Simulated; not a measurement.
## 1T-CrTe2 bilayer (AA) in a perpendicular field

What dipole does a perpendicular field induce in the 1T-CrTe2 bilayer (AA)? A positive field points along +c.

Method: plane-wave DFT, PBE-D3(BJ), built-in PAW.

## Step 1: Starting point

The cell holds 6 atoms: 4 Te and 2 Cr. Its edges and angles: a = 3.690 Å, b = 3.690 Å, c = 50.211 Å, α = 90.0°, β = 90.0°, γ = 120.0°. Regions: layer 1: 1T-CrTe2, 3 atoms (2 Te and 1 Cr); layer 2: 1T-CrTe2, 3 atoms (2 Te and 1 Cr). Vacuum lies along c.

## Step 2: Relaxation

The starting cell is a guess, so the in-plane lattice and the atoms are relaxed first, with the slab cut off from its images along the normal.

input.yaml reads:

```yaml
crystal:
  lattice:
    - [3.69, 0.0, 0.0]
    - [-1.845, 3.19563374, 0.0]
    - [0.0, 0.0, 50.2107539955]
  atoms:
    - { symbol: Te, position: [0.6666666667, 0.3333333333, 0.4042958606] }
    - { symbol: Cr, position: [0.0, 0.0, 0.4357171872], spin: 3.0 }
    - { symbol: Te, position: [0.3333333333, 0.6666666667, 0.4671385138] }
    - { symbol: Te, position: [0.6666666667, 0.3333333333, 0.5328614862] }
    - { symbol: Cr, position: [0.0, 0.0, 0.5642828128], spin: 3.0 }
    - { symbol: Te, position: [0.3333333333, 0.6666666667, 0.5957041394] }
  periodic: [true, true, false]
magnetization:
  spin_polarized: true
kpoints:
  mp_grid: { grid: [12, 12, 1] }
hamiltonian:
  xc: pbe
  dispersion: d3bj
scf:
  occupations: { method: fermi_dirac, width: 0.05 }
  convergence: { dr2_threshold: 1.0e-09 }
relax:
  f_tol: 0.004
  max_steps: 90
  cell: {}
output:
  write_potential: true
  write_density: true
  volumetric_format: npy
```

The run is started by

```console
$ dft run input.yaml --threads 4 --pin off --max-ram 12288MiB --backend cpu --events-out ev --progress --plain --runs-dir out
```

Numbers of over 12 decimals in the logs are rounded to 6 here.

The program printed:

```text
Warning: relax.cell: scf.convergence.dr2_threshold = 1e-9 eV is looser than the 1.56013674862e-10 eV advised for a relaxation that steers and ends on the stress (1e-10 eV for each atom of the cell: 6, times the square of relax.cell.stress_2d_tol = 0.05 N/m over 19.6 Å (the atoms' height at the walk's start and 5 Å past either face), 2.550e-2 GPa, over a crystal's default 0.05). What an SCF threshold leaves in a stress goes as its square root, and in the free energy as the threshold itself, and one threshold admits the most on a small cell: [figures from the program's tests cut] Set scf.convergence.dr2_threshold to 1.56013674862e-10 eV or tighter. [rest of the remark cut]
Engine: dft, aarch64-unknown-linux-gnu
Pseudopotentials: kind: paw
Pseudopotential: Te, paw, valence charge 16, recommended cutoff 420 eV (normal), Te.paw
Pseudopotential: Cr, paw, valence charge 14, recommended cutoff 420 eV (normal), Cr.paw
Functional definition: PBE
  parameter kappa = 0.804
  parameter beta = 0.066725
  exchange = pbe_x(kappa = kappa, mu = beta*pi^2/3)
  correlation = pbe_c(beta = beta)
Crystal: 6 atoms, lattice volume = 592.080 Å³
Basis set: ecut = 420 eV, 11591 PW (Γ), exchange–correlation on 50×50×720 points (8 copies of the dense FFT grid, shifted against one another)
Bands: 59, of which v1, the nominal top of the filled ones, is band 46 counted from 1 (45 counted from 0)
Symmetry: 12 space group operations
Space group: P-3m1 (ITA 164), of the structure as read, at distance tolerance 8.4e-5 Å
Magnetic group: BNS 164.85 (UNI 1315), of the structure as read, at distance tolerance 8.4e-5 Å
k-points: 19 of 144
Non-local potential: Te, projectors of the file, l = 0: 2, l = 1: 2, l = 2: 2, l = 3: 2
Non-local potential: Cr, projectors of the file, l = 0: 3, l = 1: 2, l = 2: 3, l = 3: 1
PAW form: soft (Blöchl's): semilocal exchange-correlation on the pseudo side does not see the compensation charge
PAW one-centre angular grid: Te, 590 points (default); XC on 64 Gauss nodes
PAW one-centre angular grid: Cr, 590 points (default); XC on 64 Gauss nodes
Initial density: superposition of atomic densities (neutral atoms: chi_scale 0, normalization atom)
Starting moments: Σ|m| = 6 μB on 2 of 6 sites
Initial wavefunctions: pseudopotential atomic-orbital guess
Functional: x = pbe(κ = 0.804, μ = 0.219515), c = pbe(β = 0.066725)
SCF iter   1: F=—  HF=-34680.463889 eV  |F-HF|=—  |Δ(HF+E_count)|=         —  Δρ=2.30e-2 (↑2.30e-2 ↓1.54e-2)  dr2=8.42e0  dr2_m=2.64e-1  M=4.516 μB ∫|m|=5.870 μB  β_m=0.30  ethr=3.10e-3  ⟨swp⟩=18.1  Hψ=14965  notcnv=0  defer=22
Mixer restart at iter 1: flushing history
preconditioner: auto → LDOS  [metal: Δε(μ)=0.020 eV  Ē_g=7.957 eV  σ=0.050 eV  W_gap=0.10  n_scr=60 (ndim 8)  ℏωp=9.2 eV  f_vac=0.726  D(μ)=4.59/eV (n_scr^D=18)]
spin=Collinear: LDOS preconditioning applied to the charge; magnetization (m = ρ↑ − ρ↓) channel mixes plain (no charge-response kernel on spin).
SCF iter   2: F=—  HF=-34679.119036 eV  |F-HF|=—  |Δ(HF+E_count)|=    1.34e0  Δρ=1.06e-2 (↑1.06e-2 ↓1.06e-2)  dr2=2.61e0  dr2_m=9.94e-2  M=4.638 μB ∫|m|=6.027 μB  β_m=0.45  ethr=3.10e-3  ⟨swp⟩=3.6  Hψ=4405  notcnv=0  defer=179
SCF iter   3: F=—  HF=-34678.859741 eV  |F-HF|=—  |Δ(HF+E_count)|=   2.59e-1  Δρ=4.11e-3 (↑2.77e-3 ↓4.11e-3)  dr2=9.00e-2  dr2_m=4.74e-2  M=4.735 μB ∫|m|=6.219 μB  β_m=0.62  ethr=2.84e-3  ⟨swp⟩=3.2  Hψ=3661  notcnv=0  defer=179
SCF iter   4: F=—  HF=-34678.902584 eV  |F-HF|=—  |Δ(HF+E_count)|=         —  Δρ=1.89e-3 (↑1.89e-3 ↓1.66e-3)  dr2=2.82e-3  dr2_m=1.65e-2  M=4.785 μB ∫|m|=6.443 μB  β_m=0.62  ethr=9.79e-5  ⟨swp⟩=3.8  Hψ=5369  notcnv=0  defer=173
SCF iter   5: F=—  HF=-34678.904034 eV  |F-HF|=—  |Δ(HF+E_count)|=   1.45e-3  Δρ=8.36e-4 (↑8.36e-4 ↓6.05e-4)  dr2=7.15e-4  dr2_m=2.75e-3  M=4.783 μB ∫|m|=6.472 μB  β_m=0.81  ethr=3.07e-6  ⟨swp⟩=3.5  Hψ=4859  notcnv=0  defer=173
SCF iter   6: F=—  HF=-34678.903841 eV  |F-HF|=—  |Δ(HF+E_count)|=   1.93e-4  Δρ=4.85e-5 (↑3.37e-5 ↓4.85e-5)  dr2=3.54e-5  dr2_m=3.39e-6  M=4.778 μB ∫|m|=6.487 μB  β_m=0.80  ethr=7.77e-7  ⟨swp⟩=3.6  Hψ=4948  notcnv=0  defer=173
SCF iter   7: F=—  HF=-34678.903860 eV  |F-HF|=—  |Δ(HF+E_count)|=   1.88e-5  Δρ=2.05e-5 (↑2.05e-5 ↓1.85e-5)  dr2=8.78e-6  dr2_m=5.08e-7  M=4.778 μB ∫|m|=6.488 μB  β_m=0.72  ethr=3.85e-8  ⟨swp⟩=3.3  Hψ=4509  notcnv=0  defer=173
SCF iter   8: F=—  HF=-34678.903861 eV  |F-HF|=—  |Δ(HF+E_count)|=   7.24e-7  Δρ=4.68e-6 (↑4.68e-6 ↓4.50e-6)  dr2=4.76e-7  dr2_m=5.91e-8  M=4.778 μB ∫|m|=6.488 μB  β_m=0.75  ethr=9.54e-9  ⟨swp⟩=2.9  Hψ=4340  notcnv=0  defer=173
SCF iter   9: F=—  HF=-34678.903861 eV  |F-HF|=—  |Δ(HF+E_count)|=   3.07e-7  Δρ=1.76e-6 (↑1.76e-6 ↓1.67e-6)  dr2=5.52e-8  dr2_m=5.09e-9  M=4.777 μB ∫|m|=6.488 μB  β_m=0.69  ethr=5.18e-10  ⟨swp⟩=3.8  Hψ=5244  notcnv=0  defer=173
SCF iter  10: F=—  HF=-34678.903861 eV  |F-HF|=—  |Δ(HF+E_count)|=   4.03e-8  Δρ=5.12e-7 (↑4.28e-7 ↓5.12e-7)  dr2=1.45e-9  dr2_m=7.47e-10  M=4.777 μB ∫|m|=6.488 μB  β_m=0.78  ethr=6.00e-11  ⟨swp⟩=2.9  Hψ=4280  notcnv=0  defer=173
SCF iter  11: F=-34678.903861 eV  HF=-34678.903861 eV  |F-HF|=6.13e-9  |Δ(HF+E_count)|=   2.00e-8  Δρ=2.19e-7 (↑2.19e-7 ↓1.26e-7)  dr2=3.54e-10  dr2_m=6.59e-11  M=4.777 μB ∫|m|=6.488 μB  ethr=1.09e-12  ⟨swp⟩=8.6  Hψ=15426  notcnv=0
SCF 1 converged in 11 iterations: F = -34678.903861 eV  dr2 = 3.54e-10
  greatest PAW one-centre occupation: 1.000 electrons in one spin orbital (limit 2), on the Cr atom at site 4 (counted from 0), in its partial waves of l = 0
relax step   1: F+E_penalty+E_count = -34678.90386094 eV  Δ(F+E_penalty+E_count) = +0.000e0 eV  max|allowed force component| = 5.104e-1 eV/Å  Δτ_max = 0.0000 Å  P = +1.138 N/m  Ω = 592.080 Å³  fix = [c, alpha, beta]  reactions: c +0.000 N/m  (11 SCF iters, accepted)
Crystal: 6 atoms, lattice volume = 585.871 Å³
Basis set: ecut = 420 eV, 11411 PW (Γ), exchange–correlation on 50×50×720 points (8 copies of the dense FFT grid, shifted against one another)
Initial density: handed on by an earlier stage of this run
Starting moments: Σ|m| = 6 μB on 2 of 6 sites; this step starts from the density that it was given
Initial wavefunctions: those handed on with the density
iter 1 solved again at ethr=8.86e-5 eV; its pass at ethr=3.10e-3 eV (dr2=8.15e-2 eV) is discarded
SCF iter   1: F=—  HF=-34678.853066 eV  |F-HF|=—  |Δ(HF+E_count)|=         —  Δρ=4.82e-3 (↑4.82e-3 ↓3.39e-3)  dr2=7.81e-2  dr2_m=7.06e-2  M=4.800 μB ∫|m|=6.707 μB  β_m=0.30  ethr=8.86e-5  ⟨swp⟩=4.6  Hψ=14741  notcnv=0  defer=2
[...]
preconditioner: auto → LDOS  [metal: Δε(μ)=0.030 eV  Ē_g=7.594 eV  σ=0.050 eV  W_gap=0.15  n_scr=24 (ndim 8)  ℏωp=9.1 eV  f_vac=0.737  D(μ)=3.56/eV (n_scr^D=16)]
spin=Collinear: LDOS preconditioning applied to the charge; magnetization (m = ρ↑ − ρ↓) channel mixes plain (no charge-response kernel on spin).
SCF iter   2: F=—  HF=-34679.001924 eV  |F-HF|=—  |Δ(HF+E_count)|=   2.91e-3  Δρ=1.56e-5 (↑1.56e-5 ↓1.23e-5)  dr2=1.24e-7  dr2_m=5.20e-8  M=4.878 μB ∫|m|=6.535 μB  β_m=0.63  ethr=8.88e-10  ⟨swp⟩=5.1  Hψ=7001  notcnv=0  defer=2
SCF iter   3: F=—  HF=-34679.002749 eV  |F-HF|=—  |Δ(HF+E_count)|=   8.25e-4  Δρ=1.61e-6 (↑1.61e-6 ↓1.27e-6)  dr2=5.01e-9  dr2_m=6.42e-10  M=4.878 μB ∫|m|=6.535 μB  β_m=0.64  ethr=1.35e-10  ⟨swp⟩=4.0  Hψ=4341  notcnv=0  defer=10
SCF iter   4: F=—  HF=-34679.002784 eV  |F-HF|=—  |Δ(HF+E_count)|=   3.50e-5  Δρ=1.51e-7 (↑1.51e-7 ↓1.37e-7)  dr2=2.88e-10  dr2_m=4.81e-11  M=4.878 μB ∫|m|=6.535 μB  β_m=0.68  ethr=5.45e-12  ⟨swp⟩=4.8  Hψ=5523  notcnv=0  defer=12
iter 5 met the thresholds in force, and the SCF goes on: an eigenvalue changes by 3.24 meV, over its tolerance of 0.05 meV (output.eigenvalues, Limitations)
SCF iter   5: F=-34679.002784 eV  HF=-34679.002784 eV  |F-HF|=1.01e-8  |Δ(HF+E_count)|=   3.16e-7  Δρ=6.53e-8 (↑6.53e-8 ↓4.51e-8)  dr2=5.42e-11  dr2_m=8.94e-12  M=4.878 μB ∫|m|=6.535 μB  β_m=0.66  ethr=1.00e-12  ⟨swp⟩=17.6  Hψ=16581  notcnv=0
iter 6 met the thresholds in force, and the SCF goes on: an eigenvalue changes by 3.31 meV, over its tolerance of 0.05 meV (output.eigenvalues, Limitations)
SCF iter   6: F=-34679.002784 eV  HF=-34679.002784 eV  |F-HF|=2.67e-9  |Δ(HF+E_count)|=   7.76e-9  Δρ=3.12e-8 (↑3.12e-8 ↓1.78e-8)  dr2=1.33e-11  dr2_m=1.48e-12  M=4.878 μB ∫|m|=6.535 μB  β_m=1.00  ethr=1.00e-12  ⟨swp⟩=8.6  Hψ=10907  notcnv=0
Mixer restart at iter 6: flushing history
iter 7 met the thresholds in force, and the SCF goes on: an eigenvalue changes by 0.10 meV, over its tolerance of 0.05 meV (output.eigenvalues, Limitations)
SCF iter   7: F=-34679.002784 eV  HF=-34679.002784 eV  |F-HF|=7.28e-12  |Δ(HF+E_count)|=   2.38e-9  Δρ=7.63e-8 (↑7.63e-8 ↓3.76e-8)  dr2=3.12e-10  dr2_m=2.77e-12  M=4.878 μB ∫|m|=6.535 μB  β_m=1.00  ethr=1.00e-12  ⟨swp⟩=8.5  Hψ=11180  notcnv=0  κ⁻¹=1.0e0(r=1)
SCF iter   8: F=-34679.002784 eV  HF=-34679.002784 eV  |F-HF|=2.40e-10  |Δ(HF+E_count)|=  1.16e-10  Δρ=4.58e-8 (↑4.58e-8 ↓1.89e-8)  dr2=5.90e-11  dr2_m=1.16e-12  M=4.878 μB ∫|m|=6.535 μB  ethr=1.00e-12  ⟨swp⟩=6.3  Hψ=9681  notcnv=0
SCF 8 converged in 8 iterations: F = -34679.002784 eV  dr2 = 5.90e-11
relax step   8: F+E_penalty+E_count = -34679.00278395 eV  Δ(F+E_penalty+E_count) = -2.825e-4 eV  max|allowed force component| = 1.662e-3 eV/Å  Δτ_max = 0.0000 Å  P = +0.012 N/m  Ω = 597.040 Å³  fix = [c, alpha, beta]  reactions: c +0.000 N/m  stress off target by 1.23e-2 N/m on what of the cell is left free  SCF on the basis re-selected at this cell (its energy is not comparable with the rows above)  (8 SCF iters)
basis re-selected at this cell: Δ(F+E_penalty+E_count) = -2.825e-4 eV, ΔP = +0.001 N/m vs the last step (what re-selecting the basis moved, of the pressure what is left beyond the Pulay correction that the steps carried, after the strain that the cell walked since its last selection, with what the two solves' SCF thresholds leave and, on support functions, any second-order correction that the steps lacked; it is no m [...]
WARN: The output density's exchange-correlation potential varies sharply where the density is thin. Do not read a vacuum level from v_tot or v_xc, or from such a field of the output density. On a cell that repeats whose density bears no net charge and no dipole along the vacuum's axis use v_es (v_loc + v_h of the components); under efield.dipole_correction with no amplitude use v_es + v_field, which holds any externa [...]
an SCF from antiferromagnetic starting moments (0.00, -3.00, 0.00, 0.00, 3.00, 0.00 Bohr magnetons, atom by atom) was not made, so that it is not known whether that order lies lower: the deck asks for what bars it, or types moments that do (magnetization.spin_polarized, in the input reference, names some of the keys), or the run goes by scf.lower_state_search: light, the default, which as a rule tries one only behind [...]
SCF converged after 8 iterations
an eigenvalue changed by more than its tolerance at an iteration that met the thresholds in force, so the SCF went on 3 times, its first undamped step at iteration 6: the last check found none over its tolerance
Magnetization: 4.8784 μB (48.4392 up, 43.5608 down)
Absolute magnetization: 6.5433 μB (∫|ρ↑−ρ↓|, with the PAW one-centre terms)
Spin contamination: 0.4689 ħ² per cell (⟨S²⟩ above its minimum at these occupations)
Per-site moments (μB) at R_I (Å): [(-0.122863, 1.106100), (2.610943, 1.099405), (-0.126352, 1.099405), (-0.126352, 1.099405), (2.610943, 1.099405), (-0.122863, 1.106100)]
Free energy (F): -34679.002784 eV
Harris-Foulkes:  -34679.002784 eV  (|F-HF|=2.40e-10)
Internal energy: -34678.973963 eV  (E = F + TS)
E sigma→0 (E₀):  -34678.988373 eV
Entropy (-TS):   -0.028821 eV (-4.804 meV/atom)
Fermi energy:    -4.985621 eV
--- Per-component energies (eV) ---
  E_band       = -2863.713997
  E_kinetic    = 1409.300072
  E_local      = -569696.686628  (includes V_loc(G=0)·N_el)
  E_nonlocal   = -1074.822256
  E_hartree    = 284639.330877
  E_xc         = -775.430705
  E_vxc        = -771.373629  (∫ρ·V_xc dr)
  E_paw        = -21046.481650  (= ΣΔE_a)
  E_vpaw       = -2008.796000  (= ΣTr[D̂ρ^β])
  E_aug_tail   = -0.000030  (compensation charges beyond the density's cutoff)
  E_ewald      = 271868.563607
  E_disp       = -2.747249  (pairwise vdW)
  E_smearing   = -0.028821  (= −TS)
  E_closure    = 0.000000  (closes the sum)
  Σ components = -34679.002784   (vs F -34679.002784, Δ=0.00e0)
--- Forces (eV/Å), atoms counted from 1 ---
  atom   1  Te     0.00000000     0.00000000     0.00138198
  atom   2  Cr     0.00000000    -0.00000000    -0.00166245
  atom   3  Te     0.00000000    -0.00000000     0.00144448
  atom   4  Te     0.00000000     0.00000000    -0.00144448
  atom   5  Cr     0.00000000     0.00000000     0.00166245
  atom   6  Te     0.00000000    -0.00000000    -0.00138198
  max |Σ_I F_I| component: 1.16e-18 eV/Å
--- 2D stress c σ (N/m, compression-positive) ---
        0.012334       0.000000      -0.000000
        0.000000       0.012334       0.000000
       -0.000000       0.000000       0.000000
  P = ½ c Tr σ = 0.0123 N/m
--- Band table (eV; the first three rows and the last of 38) ---
  k-point 0 ↑: bands = [... 42 lower, -6.1557, -5.9282, -5.9212, -4.3026, -3.8509, -3.8509, -3.5795, -3.5795, ... 9 higher]
  k-point 1 ↑: bands = [... 42 lower, -6.2123, -5.9256, -5.9206, -4.7382, -4.0607, -3.9540, -3.7622, -3.6474, ... 9 higher]
  k-point 2 ↑: bands = [... 42 lower, -6.2994, -6.0035, -5.8803, -5.2162, -4.7645, -4.2398, -4.1916, -3.8932, ... 9 higher]
  k-point 18 ↓: bands = [... 42 lower, -6.4074, -6.4074, -3.1954, -3.1712, -3.0212, -3.0212, -2.8158, -2.8158, ... 9 higher]
  the weakly bound empty levels are not read free of the cell's end (no_gap_told)
--- Relaxed structure (7 steps of the walk, 7 accepted, 1 SCFs on fresh bases) ---
  F+E_penalty+E_count = -34679.00278395 eV   max|allowed force component| = 1.662e-3 eV/Å   (the final SCF, on the basis selected at the relaxed cell)
  cell:  # Å, volume = 597.0403 Å³
    - [3.705426, 0, 0]
    - [-1.852713, 3.208993, 0]
    - [0, 0, 50.2107539955]
  atoms:
    - { symbol: Te, position: [0.666667, 0.333333, 0.408063] }
    - { symbol: Cr, position: [9.244243237218308e-18, 2.6412123534909484e-18, 0.440259] }
    - { symbol: Te, position: [0.333333, 0.666667, 0.471917] }
    - { symbol: Te, position: [0.666667, 0.333333, 0.528083] }
    - { symbol: Cr, position: [-9.244243237218308e-18, -2.6412123534909476e-18, 0.559741] }
    - { symbol: Te, position: [0.333333, 0.666667, 0.591937] }
```

Elapsed: 3.5 min, on 4 threads of Arm Neoverse V1, shared host; peak memory 1.8 GiB.

Relaxation path:

```tsv
step	energy less that of the first step (eV)	largest force component (eV/Å)	volume (Å³)
1	0.0000	0.5104	592.08
2	-0.0336	0.5088	585.87
3	-0.0949	0.0909	588.13
4	-0.0963	0.0488	591.85
5	-0.0982	0.0261	593.67
6	-0.0986	0.0067	595.88
7	-0.0986	0.0017	597.04
8*	-0.0989	0.0017	597.04
```

Relaxation steps marked * repeat the geometry before them on a plane-wave basis chosen anew for their cell, so energy and pressure can jump there.

The run keeps the 12 symmetry operations that it works with, so distortions that break them were not tested.

```tsv
cell as run	before	after	change
a (Å)	3.690	3.705	+0.4 %
b (Å)	3.690	3.705	+0.4 %
```

The atoms that moved most (Å, along periodic axes as changes of fractional coordinates times the final cell, across vacuum about the mean position):

```tsv
atom	dx	dy	dz	length
Te4	0.000	0.000	-0.240	0.240
Te3	0.000	0.000	0.240	0.240
Cr2	0.000	0.000	0.228	0.228
Cr5	0.000	0.000	-0.228	0.228
Te6	0.000	0.000	-0.189	0.189
Te1	0.000	0.000	0.189	0.189
```

The relaxed structure:

```xyz
6
Lattice="3.7054 0.0000 0.0000 -1.8527 3.2090 0.0000 0.0000 0.0000 50.2108" Properties=species:S:1:pos:R:3
Te    1.8527    1.0697   20.4891
Cr    0.0000    0.0000   22.1058
Te    0.0000    2.1393   23.6953
Te    1.8527    1.0697   26.5154
Cr    0.0000    0.0000   28.1050
Te    0.0000    2.1393   29.7216
```

Numbers from this step:

* energy at zero smearing: -34678.9884 eV
* total moment: 4.878 μB
* site moments: -0.1229, 2.611, -0.1264, -0.1264, 2.611, -0.1229 μB

Site moment by atom:

```tsv
atom	site moment (μB)
Te1	-0.12
Cr2	2.61
Te3	-0.13
Te4	-0.13
Cr5	2.61
Te6	-0.12
```

The lattice constant a goes from 3.690 to 3.705 Å.

(Continued in part 2 of 4.)

[Logs are printed without paths, hosts, clocks, repeated set-up lines and the standing remarks that a program may print on its own settings, such as how far it seeks lower states.]

[Hosts, paths, dates, database ids (printed as entryN), source tags and the programs' standing remarks are cut or masked in the printed files.]

[Maps of the electrostatic potential energy from the program leave out the sawtooth potential of an applied field or a dipole correction, so their vacuum need not be flat; planar profiles and work functions include it.]
